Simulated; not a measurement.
# Li2V in the C11b ordering: lattice stability ahead of a resistivity run

The plan: relax Li2V in the C11b ordering, check its phonons, and, if the lattice is stable, compute its Eliashberg function and ρ(T).

Main program and level: unnamed code; DFT PBE, scalar-relativistic, plane waves, PAW.

The structure was built from a prototype and need not be the compound's stable phase.

### 1. The starting structure

Symmetry: I4/mmm, No. 139, tetragonal system. Conventional cell: a = 3.348 Å, b = 3.348 Å, c = 10.043 Å, α = 90.00°, β = 90.00°, γ = 90.00°. Nearest to V lie 8 Li at 2.90 Å. Nearest to Li lie 4 V at 2.90 Å and 4 Li at 2.90 Å. Farther neighbours are not listed.

### 2. Relaxation

Lattice constant and positions set the bands and the force constants, so the cell is relaxed first.

input.yaml

```yaml
crystal:
  lattice:
    - [3.34777, 0.0, 0.0]
    - [0.0, 3.34777, 0.0]
    - [1.67388, 1.67388, 5.02165]
  atoms:
    - { symbol: V, position: [0.0, 0.0, 0.0] }
    - { symbol: Li, position: [0.66666667, 0.66666667, 0.66666667] }
    - { symbol: Li, position: [0.33333333, 0.33333333, 0.33333333] }
kpoints:
  mp_grid: { grid: [10, 10, 10] }
hamiltonian:
  xc: pbe
scf:
  occupations: { method: gaussian, width: 0.1 }
output:
  forces: true
  stress: true
  eigenvalues: true
relax:
  adjacent_minimum: "off"
  f_tol: 0.005
  max_steps: 80
  cell: { stress_tol: 0.05 }
```

On the command line:

```
$ dft run input.yaml --threads 4 --pin off --max-ram 8192MiB --backend cpu --events-out ev --progress --plain --runs-dir out
```

Numbers of over 12 decimals in the logs are rounded to 6 here.

Output:

```text
Engine: dft, x86_64-unknown-linux-gnu
Pseudopotentials: kind: paw
Pseudopotential: V, paw, valence charge 13, recommended cutoff 420 eV (normal), V.paw
Pseudopotential: Li, paw, valence charge 3, recommended cutoff 420 eV (normal), Li.paw
Functional definition: PBE
  parameter kappa = 0.804
  parameter beta = 0.066725
  exchange = pbe_x(kappa = kappa, mu = beta*pi^2/3)
  correlation = pbe_c(beta = beta)
Crystal: 3 atoms, lattice volume = 56.280 Å³
Basis set: ecut = 420 eV, 1109 PW (Γ), exchange–correlation on 48×48×80 points (8 copies of the dense FFT grid, shifted against one another)
Bands: 14, of which v1, the nominal top of the filled ones, is band 10 counted from 1 (9 counted from 0)
Symmetry: 16 space group operations
Space group: I4/mmm (ITA 139), of the structure as read, at distance tolerance 3.8e-5 Å
k-points: 102 of 1000
Non-local potential: V, projectors of the file, l = 0: 3, l = 1: 2, l = 2: 3, l = 3: 1
Non-local potential: Li, projectors of the file, l = 0: 3, l = 1: 2, l = 2: 1
PAW form: soft (Blöchl's): semilocal exchange-correlation on the pseudo side does not see the compensation charge
PAW one-centre angular grid: V, 590 points (default); XC on 64 Gauss nodes
PAW one-centre angular grid: Li, 110 points (default); XC on 64 Gauss nodes
Initial density: superposition of atomic densities (neutral atoms: chi_scale 0, normalization atom), corrected by the library's trained network
Initial wavefunctions: pseudopotential atomic-orbital guess
Functional: x = pbe(κ = 0.804, μ = 0.219515), c = pbe(β = 0.066725)
SCF iter   1: F=—  HF=-3319.237974 eV  |F-HF|=—  |Δ(HF+E_count)|=         —  Δρ=4.05e-3  dr2=1.13e-2  ethr=1.77e-3  ⟨swp⟩=3.0  Hψ=6088  notcnv=0
preconditioner: auto → Kerker (q_TF=auto, 2.277 Å⁻¹)  [metal: Δε(μ)=0.004 eV  Ē_g=2.311 eV  σ=0.100 eV  W_gap=0.02  n_scr=10 (ndim 8)  ℏωp=13.1 eV  f_vac=0.000  D(μ)=6.22/eV (n_scr^D=78)]
SCF iter   2: F=—  HF=-3319.236660 eV  |F-HF|=—  |Δ(HF+E_count)|=   1.31e-3  Δρ=1.59e-3  dr2=3.08e-3  ethr=5.95e-5  ⟨swp⟩=1.0  Hψ=2244  notcnv=0
SCF iter   3: F=—  HF=-3319.236347 eV  |F-HF|=—  |Δ(HF+E_count)|=   3.12e-4  Δρ=6.24e-4  dr2=5.61e-4  ethr=1.62e-5  ⟨swp⟩=1.0  Hψ=1425  notcnv=0
SCF iter   4: F=—  HF=-3319.236249 eV  |F-HF|=—  |Δ(HF+E_count)|=   9.84e-5  Δρ=1.19e-4  dr2=7.31e-6  ethr=2.96e-6  ⟨swp⟩=1.9  Hψ=1642  notcnv=0
SCF iter   5: F=—  HF=-3319.236249 eV  |F-HF|=—  |Δ(HF+E_count)|=   1.46e-7  Δρ=2.29e-5  dr2=3.72e-7  ethr=3.85e-8  ⟨swp⟩=2.1  Hψ=1676  notcnv=0
SCF iter   6: F=-3319.236249 eV  HF=-3319.236249 eV  |F-HF|=1.83e-8  |Δ(HF+E_count)|=   3.46e-8  Δρ=8.30e-6  dr2=4.54e-8  ethr=5.26e-10  ⟨swp⟩=4.3  Hψ=4538  notcnv=0
SCF 1 converged in 6 iterations: F = -3319.236249 eV  dr2 = 4.54e-8
  greatest PAW one-centre occupation: 1.000 electrons in one spin orbital (limit 2), on the Li atom at site 2 (counted from 0), in its partial waves of l = 0
relax step   1: F+E_penalty+E_count = -3319.23624894 eV  Δ(F+E_penalty+E_count) = +0.000e0 eV  max|allowed force component| = 1.703e-2 eV/Å  Δτ_max = 0.0000 Å  P = -7.096 GPa  Ω = 56.280 Å³  (6 SCF iters, dr2 threshold 1.00e-7 eV, accepted)
Crystal: 3 atoms, lattice volume = 50.223 Å³
Basis set: ecut = 420 eV, 989 PW (Γ), exchange–correlation on 48×48×80 points (8 copies of the dense FFT grid, shifted against one another)
Initial density: handed on by an earlier stage of this run
Initial wavefunctions: those handed on with the density
iter 1 solved again at ethr=9.51e-4 eV; its pass at ethr=3.10e-3 eV (dr2=1.81e-1 eV) is discarded
SCF iter   1: F=—  HF=-3319.546237 eV  |F-HF|=—  |Δ(HF+E_count)|=         —  Δρ=1.58e-2  dr2=1.81e-1  ethr=9.51e-4  ⟨swp⟩=1.0  Hψ=8521  notcnv=0
preconditioner: auto → Kerker (q_TF=auto, 2.320 Å⁻¹)  [metal: Δε(μ)=0.002 eV  Ē_g=2.606 eV  σ=0.100 eV  W_gap=0.01  n_scr=10 (ndim 8)  ℏωp=13.9 eV  f_vac=0.000  D(μ)=5.55/eV (n_scr^D=78)]
SCF iter   2: F=—  HF=-3319.529339 eV  |F-HF|=—  |Δ(HF+E_count)|=   1.69e-2  Δρ=6.52e-3  dr2=3.51e-2  ethr=9.51e-4  ⟨swp⟩=2.0  Hψ=1795  notcnv=0
SCF iter   3: F=—  HF=-3319.525593 eV  |F-HF|=—  |Δ(HF+E_count)|=   3.75e-3  Δρ=6.89e-4  dr2=3.61e-4  ethr=1.85e-4  ⟨swp⟩=1.5  Hψ=1511  notcnv=0
SCF iter   4: F=—  HF=-3319.525584 eV  |F-HF|=—  |Δ(HF+E_count)|=   8.98e-6  Δρ=2.30e-4  dr2=1.84e-5  ethr=1.90e-6  ⟨swp⟩=2.0  Hψ=1634  notcnv=0
SCF iter   5: F=—  HF=-3319.525594 eV  |F-HF|=—  |Δ(HF+E_count)|=   1.04e-5  Δρ=5.83e-5  dr2=1.79e-6  ethr=9.69e-8  ⟨swp⟩=2.1  Hψ=2010  notcnv=0
SCF iter   6: F=-3319.525594 eV  HF=-3319.525594 eV  |F-HF|=5.01e-8  |Δ(HF+E_count)|=   7.06e-8  Δρ=1.83e-5  dr2=2.03e-7  ethr=1.58e-9  ⟨swp⟩=5.0  Hψ=6421  notcnv=0
SCF 2 converged in 6 iterations: F = -3319.525594 eV  dr2 = 2.03e-7
relax step   2: F+E_penalty+E_count = -3319.52559416 eV  Δ(F+E_penalty+E_count) = -2.893e-1 eV  max|allowed force component| = 1.071e-1 eV/Å  Δτ_max = 0.0123 Å  P = -4.945 GPa  Ω = 50.223 Å³  energy of the carried Pulay correction = +4.920e-4 eV  (6 SCF iters, dr2 threshold 3.00e-7 eV, accepted)
Crystal: 3 atoms, lattice volume = 45.653 Å³
Basis set: ecut = 420 eV, 869 PW (Γ), exchange–correlation on 48×48×80 points (8 copies of the dense FFT grid, shifted against one another)
iter 1 solved again at ethr=1.70e-3 eV; its pass at ethr=3.10e-3 eV (dr2=3.23e-1 eV) is discarded
SCF iter   1: F=—  HF=-3319.769398 eV  |F-HF|=—  |Δ(HF+E_count)|=         —  Δρ=1.94e-2  dr2=3.22e-1  ethr=1.70e-3  ⟨swp⟩=1.0  Hψ=8599  notcnv=0
preconditioner: auto → Kerker (q_TF=auto, 2.357 Å⁻¹)  [metal: Δε(μ)=0.004 eV  Ē_g=2.842 eV  σ=0.100 eV  W_gap=0.02  n_scr=10 (ndim 8)  ℏωp=14.5 eV  f_vac=0.000  D(μ)=6.56/eV (n_scr^D=120)]
SCF iter   2: F=—  HF=-3319.743971 eV  |F-HF|=—  |Δ(HF+E_count)|=   2.54e-2  Δρ=9.11e-3  dr2=8.17e-2  ethr=1.70e-3  ⟨swp⟩=2.0  Hψ=1777  notcnv=0
SCF iter   3: F=—  HF=-3319.735542 eV  |F-HF|=—  |Δ(HF+E_count)|=   8.43e-3  Δρ=8.53e-4  dr2=1.01e-3  ethr=4.30e-4  ⟨swp⟩=1.2  Hψ=1455  notcnv=0
SCF iter   4: F=—  HF=-3319.735460 eV  |F-HF|=—  |Δ(HF+E_count)|=   8.18e-5  Δρ=3.36e-4  dr2=2.58e-5  ethr=5.32e-6  ⟨swp⟩=1.6  Hψ=1654  notcnv=0
SCF iter   5: F=—  HF=-3319.735456 eV  |F-HF|=—  |Δ(HF+E_count)|=   3.66e-6  Δρ=1.15e-4  dr2=3.68e-6  ethr=1.36e-7  ⟨swp⟩=2.5  Hψ=2348  notcnv=0
SCF iter   6: F=—  HF=-3319.735456 eV  |F-HF|=—  |Δ(HF+E_count)|=   4.22e-7  Δρ=3.14e-5  dr2=4.95e-7  ethr=1.94e-8  ⟨swp⟩=2.4  Hψ=2088  notcnv=0
SCF iter   7: F=-3319.735456 eV  HF=-3319.735456 eV  |F-HF|=1.59e-8  |Δ(HF+E_count)|=   4.13e-8  Δρ=7.44e-6  dr2=3.23e-8  ethr=1.58e-9  ⟨swp⟩=4.7  Hψ=5129  notcnv=0
SCF 3 converged in 7 iterations: F = -3319.735456 eV  dr2 = 3.23e-8
[...]
relax step  15: F+E_penalty+E_count = -3320.67400900 eV  Δ(F+E_penalty+E_count) = -6.427e-2 eV  max|allowed force component| = 3.441e-2 eV/Å  Δτ_max = 0.0053 Å  P = +2.378 GPa  Ω = 42.188 Å³  energy of the carried Pulay correction = -2.277e-6 eV  (6 SCF iters, dr2 threshold 3.00e-7 eV, accepted)
relax step  16: F+E_penalty+E_count = -3320.70719475 eV  Δ(F+E_penalty+E_count) = -3.319e-2 eV  max|allowed force component| = 7.227e-2 eV/Å  Δτ_max = 0.0323 Å  P = +1.151 GPa  Ω = 43.563 Å³  energy of the carried Pulay correction = -1.951e-4 eV  (6 SCF iters, dr2 threshold 3.00e-7 eV, accepted)
relax step  17: F+E_penalty+E_count = -3320.70215224 eV  Δ(F+E_penalty+E_count) = +5.043e-3 eV  max|allowed force component| = 1.625e-1 eV/Å  Δτ_max = 0.0340 Å  P = -1.288 GPa  Ω = 45.251 Å³  energy of the carried Pulay correction = -4.245e-4 eV  (6 SCF iters, dr2 threshold 3.00e-7 eV, rejected (line search))
relax step  18: F+E_penalty+E_count = -3320.71255746 eV  Δ(F+E_penalty+E_count) = -5.363e-3 eV  max|allowed force component| = 3.140e-3 eV/Å  Δτ_max = 0.0079 Å  P = +0.142 GPa  Ω = 44.286 Å³  energy of the carried Pulay correction = -2.944e-4 eV  (9 SCF iters, accepted)
relax step  19: F+E_penalty+E_count = -3320.71276232 eV  Δ(F+E_penalty+E_count) = -2.049e-4 eV  max|allowed force component| = 2.808e-4 eV/Å  Δτ_max = 0.0022 Å  P = +0.018 GPa  Ω = 44.429 Å³  energy of the carried Pulay correction = -3.136e-4 eV  (6 SCF iters, dr2 threshold 3.00e-7 eV, accepted)
relax step  20: F+E_penalty+E_count = -3320.71705847 eV  Δ(F+E_penalty+E_count) = -4.296e-3 eV  max|allowed force component| = 9.816e-4 eV/Å  Δτ_max = 0.0000 Å  P = +0.211 GPa  Ω = 44.429 Å³  stress off target by 5.04e-1 GPa  SCF on the basis re-selected at this cell (its energy is not comparable with the rows above)  (7 SCF iters)
relax step  21: F+E_penalty+E_count = -3320.71740224 eV  Δ(F+E_penalty+E_count) = -3.438e-4 eV  max|allowed force component| = 2.145e-4 eV/Å  Δτ_max = 0.0024 Å  P = +0.024 GPa  Ω = 44.651 Å³  energy of the carried Pulay correction = -3.093e-5 eV  (6 SCF iters, dr2 threshold 3.00e-7 eV, accepted)
relax step  22: F+E_penalty+E_count = -3320.71740273 eV  Δ(F+E_penalty+E_count) = -4.853e-7 eV  max|allowed force component| = 4.357e-5 eV/Å  Δτ_max = 0.0004 Å  P = -0.001 GPa  Ω = 44.682 Å³  energy of the carried Pulay correction = -3.541e-5 eV  (6 SCF iters, dr2 threshold 8.14e-9 eV, accepted)
iter 1 solved again at ethr=1.58e-8 eV; its pass at ethr=3.10e-3 eV (dr2=3.00e-6 eV) is discarded
SCF iter   1: F=—  HF=-3320.717466 eV  |F-HF|=—  |Δ(HF+E_count)|=         —  Δρ=6.75e-6  dr2=4.36e-9  ethr=1.58e-8  ⟨swp⟩=3.0  Hψ=10094  notcnv=0
preconditioner: auto → none  [metal: Δε(μ)=0.042 eV  Ē_g=3.592 eV  σ=0.100 eV  W_gap=0.23  n_scr=4 (ndim 8)  ℏωp=14.7 eV  f_vac=0.000  D(μ)=1.76/eV (n_scr^D=14)]
SCF iter   2: F=—  HF=-3320.717438 eV  |F-HF|=—  |Δ(HF+E_count)|=   2.82e-5  Δρ=3.25e-6  dr2=1.45e-9  ethr=2.30e-11  ⟨swp⟩=2.0  Hψ=2444  notcnv=0
SCF iter   3: F=—  HF=-3320.717438 eV  |F-HF|=—  |Δ(HF+E_count)|=   2.38e-9  Δρ=1.11e-6  dr2=1.08e-10  ethr=7.63e-12  ⟨swp⟩=2.1  Hψ=1803  notcnv=0
iter 4 did not close the SCF: its close was put off for the readings that it lacked (scf_convergence_deferred on its scf_iter line)
SCF iter   4: F=-3320.717438 eV  HF=-3320.717438 eV  |F-HF|=5.00e-12  |Δ(HF+E_count)|=  3.82e-10  Δρ=1.29e-7  dr2=5.62e-12  ethr=1.00e-12  ⟨swp⟩=2.1  Hψ=1797  notcnv=0
iter 5 did not close the SCF: its close was put off for the readings that it lacked (scf_convergence_deferred on its scf_iter line)
SCF iter   5: F=-3320.717438 eV  HF=-3320.717438 eV  |F-HF|=5.46e-12  |Δ(HF+E_count)|=  1.36e-12  Δρ=4.93e-8  dr2=7.30e-12  ethr=1.00e-12  ⟨swp⟩=1.0  Hψ=1428  notcnv=0
iter 6 did not close the SCF: its close was put off for the readings that it lacked (scf_convergence_deferred on its scf_iter line)
SCF iter   6: F=-3320.717438 eV  HF=-3320.717438 eV  |F-HF|=9.09e-13  |Δ(HF+E_count)|=  9.09e-13  Δρ=2.52e-8  dr2=3.61e-13  ethr=1.00e-12  ⟨swp⟩=1.0  Hψ=1428  notcnv=0
iter 7 did not close the SCF: its close was put off for the readings that it lacked (scf_convergence_deferred on its scf_iter line)
SCF iter   7: F=-3320.717438 eV  HF=-3320.717438 eV  |F-HF|=4.55e-13  |Δ(HF+E_count)|=  1.36e-12  Δρ=7.62e-9  dr2=4.55e-14  ethr=1.00e-12  ⟨swp⟩=1.0  Hψ=1428  notcnv=0
SCF iter   8: F=-3320.717438 eV  HF=-3320.717438 eV  |F-HF|=9.09e-13  |Δ(HF+E_count)|=  4.55e-13  Δρ=2.37e-9  dr2=2.20e-15  ethr=1.00e-12  ⟨swp⟩=2.0  Hψ=4100  notcnv=0
SCF 23 converged in 8 iterations: F = -3320.717438 eV  dr2 = 2.20e-15
relax step  23: F+E_penalty+E_count = -3320.71743770 eV  Δ(F+E_penalty+E_count) = -3.497e-5 eV  max|allowed force component| = 5.479e-5 eV/Å  Δτ_max = 0.0000 Å  P = -0.003 GPa  Ω = 44.682 Å³  stress off target by 7.99e-3 GPa  SCF on the basis re-selected at this cell (its energy is not comparable with the rows above)  (8 SCF iters)
basis re-selected at this cell: Δ(F+E_penalty+E_count) = -3.497e-5 eV, ΔP = -0.002 GPa vs the last step (what re-selecting the basis moved, of the pressure what is left beyond the Pulay correction that the steps carried, after the strain that the cell walked since its last selection, with what the two solves' SCF thresholds leave and, on support functions, any second-order correction that the steps lacked; it is no m [...]
SCF converged after 8 iterations
Free energy (F): -3320.717438 eV
Harris-Foulkes:  -3320.717438 eV  (|F-HF|=9.09e-13)
Internal energy: -3320.708624 eV  (E = F + TS)
E sigma→0 (E₀):  -3320.713031 eV
Entropy (-TS):   -0.008814 eV (-2.938 meV/atom)
Fermi energy:    6.210888 eV
--- Per-component energies (eV) ---
  E_band       = -428.575281
  E_kinetic    = 379.463964
  E_local      = -2428.190255  (includes V_loc(G=0)·N_el)
  E_nonlocal   = -109.311754
  E_hartree    = 1072.671054
  E_xc         = -150.345790
  E_vxc        = -190.941070  (∫ρ·V_xc dr)
  E_paw        = -1155.987864  (= ΣΔE_a)
  E_vpaw       = -224.938572  (= ΣTr[D̂ρ^β])
  E_aug_tail   = 0.000296  (compensation charges beyond the density's cutoff)
  E_ewald      = -929.008275
  E_smearing   = -0.008814  (= −TS)
  E_closure    = -0.000000  (closes the sum)
  Σ components = -3320.717438   (vs F -3320.717438, Δ=0.00e0)
--- Forces (eV/Å), atoms counted from 1 ---
  atom   1  V     -0.00000000     0.00000000     0.00000000
  atom   2  Li    -0.00000000    -0.00000000     0.00005479
  atom   3  Li     0.00000000     0.00000000    -0.00005479
  max |Σ_I F_I| component: 2.17e-19 eV/Å
--- Stress (GPa, compression-positive) ---
       -0.001060      -0.000000       0.000000
       -0.000000      -0.001060       0.000000
        0.000000       0.000000      -0.007988
  P = ⅓ Tr σ = -0.0034 GPa (-0.034 kbar)
--- Band table (eV; the first three rows and the last of 102) ---
  k-point 0: bands = [... 6 lower, 1.0600, 3.4716, 4.2655, 4.3867, 5.3401, 8.6045, 8.6045, 9.6437]
  k-point 1: bands = [... 6 lower, 1.0655, 3.4069, 4.3321, 4.3867, 5.3545, 8.6045, 8.6045, 9.6437]
  k-point 2: bands = [... 6 lower, 1.0802, 3.2705, 4.3867, 4.4693, 5.3977, 8.6045, 8.6045, 9.6437]
  k-point 101: bands = [... 6 lower, 3.2926, 5.8230, 5.8272, 7.9775, 10.8194, 10.8513, 11.0432, 12.4484]
--- Relaxed structure (20 steps of the walk, 19 accepted, 3 SCFs on fresh bases) ---
  F+E_penalty+E_count = -3320.71743770 eV   max|allowed force component| = 5.479e-5 eV/Å   (the final SCF, on the basis selected at the relaxed cell)
  cell:  # Å, volume = 44.6823 Å³
    - [2.457525, -3.0451046890753716e-13, 1.223464872527547e-6]
    - [-3.0451046894606397e-13, 2.457525, 1.223464872604935e-6]
    - [1.228759, 1.228759, 7.398433]
  atoms:
    - { symbol: V, position: [0, 0, 0] }
    - { symbol: Li, position: [0.662310, 0.662310, 0.675380] }
    - { symbol: Li, position: [0.337690, 0.337690, 0.324620] }
```

The job ended after 22 s (4 threads of Intel Xeon Platinum 8375C at 2.90GHz (Ice Lake), shared host; peak memory 0.5 GiB; 79 s of CPU time).

This run has no spin polarisation, although V can carry a moment.

Step by step (22 of 23):

```
step  energy less that of the first step (eV)  largest force component (eV/Å)  pressure (GPa)  volume (Å³)
   1                                   0.0000                          0.0170           -7.10        56.28
   2                                  -0.2893                          0.1071           -4.95        50.22
   3                                  -0.4992                          0.0596           -2.37        45.65
   4                                  -0.6997                          0.0421            0.20        42.55
   5                                  -0.8797                          0.1315            1.52        41.01
   6                                  -1.0214                          0.0208            2.24        40.84
   7                                  -1.1269                          0.1439            1.45        41.18
   8                                  -1.2053                          0.0724            1.06        41.57
   9                                  -1.2326                          0.0256           -0.24        42.41
  10                                  -1.2343                          0.0048            0.61        41.73
  11                                  -1.2344                          0.0044           -0.52        42.46
 13*                                  -1.3052                          0.0061            1.94        42.13
  14                                  -1.3735                          0.0587            2.73        41.89
  15                                  -1.4378                          0.0344            2.38        42.19
  16                                  -1.4709                          0.0723            1.15        43.56
  17                                  -1.4659                          0.1625           -1.29        45.25
  18                                  -1.4763                          0.0031            0.14        44.29
  19                                  -1.4765                          0.0003            0.02        44.43
 20*                                  -1.4808                          0.0010            0.21        44.43
  21                                  -1.4812                          0.0002            0.02        44.65
  22                                  -1.4812                          0.0000            0.00        44.68
 23*                                  -1.4812                          0.0001            0.00        44.68
```

Relaxation steps marked * repeat the geometry before them on a plane-wave basis chosen anew for their cell, so energy and pressure can jump there. Other such steps can lie between the rows shown. Relaxation step 17 was tried and not accepted.

The run keeps the 16 symmetry operations that it works with, so distortions that break them were not tested.

```
     cell as run  before  after   change
           a (Å)   3.348  2.458  -26.6 %
           b (Å)   3.348  2.458  -26.6 %
           c (Å)   5.552  7.600  +36.9 %
           α (°)   72.45  80.70  +11.4 %
           β (°)   72.45  80.70  +11.4 %
volume (Å³/atom)   18.76  14.89  -20.6 %
```

The atoms that moved most (Å, as changes of fractional coordinates times the final cell):

```
atom     dx     dy      dz  length
 Li2  0.000  0.000   0.064   0.064
 Li3  0.000  0.000  -0.064   0.064
```

Final coordinates:

```xyz
3
Lattice="2.4575 0.0000 0.0000 0.0000 2.4575 0.0000 1.2288 1.2288 7.3984" Properties=species:S:1:pos:R:3 pbc="T T T"
V     0.0000    0.0000    0.0000
Li    2.4575    2.4575    4.9968
Li    1.2288    1.2288    2.4017
```

Numbers from this step:

- pressure: -0.003369 GPa
- volume per atom: 14.89 Å³
- metallic on mesh: yes
- gap on the k-mesh: 0 eV

The largest force is now 5.5e-5 eV/Å and the largest stress component 0.0080 GPa.

(Continued in part 2 of 4.)

[Logs are printed without paths, hosts, clocks, repeated set-up lines and the standing remarks that a program may print on its own settings, such as how far it seeks lower states.]

[Hosts, paths, dates, database ids (printed as entryN), source tags and the programs' standing remarks are cut or masked in the printed files.]
